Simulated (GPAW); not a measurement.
```xyz
2
Lattice="3.610 0.000 0.000 0.000 2.553 0.000 0.000 0.000 15.276" Properties=species:S:1:pos:R:3 subject="Cutoff, mesh and smearing for a 2-layer slab of Cu(110)" method="GPAW, PAW setups; slab in vacuum (and 1 further level or step)" program="GPAW 26.7.0" settings_of_one_run="mode pw, cutoff 400 eV, PBE, k mesh (9, 12), fermi-dirac smearing, smearing width 0.1 eV, nbands 140, dipole on, probe 4.8 Å" cost="11 runs, 5.4 min in all on 1 thread of Intel Xeon Platinum 8488C (Sapphire Rapids), shared host (the runs of this entry)" notes="The slab is only 0.91 Å thick between its outer nuclei, so the values belong to this film more than to the surface of the bulk metal. The in-plane lattice was kept as typed, which isn’t the functional’s own and leaves some strain; spin-orbit coupling and temperature are left out." work_function_both_faces="4.33 eV" dipole_along_the_normal="-1.3e-5 e Å, near the numerical noise"
Cu    1.805    1.276    7.000
Cu    0.000    0.000    7.907
```

[Logs are printed without paths, hosts, clocks, repeated set-up lines and the standing remarks that a program may print on its own settings, such as how far it seeks lower states.]

[Hosts, paths, dates, database ids (printed as entryN), source tags and the programs' standing remarks are cut or masked in the printed files.]
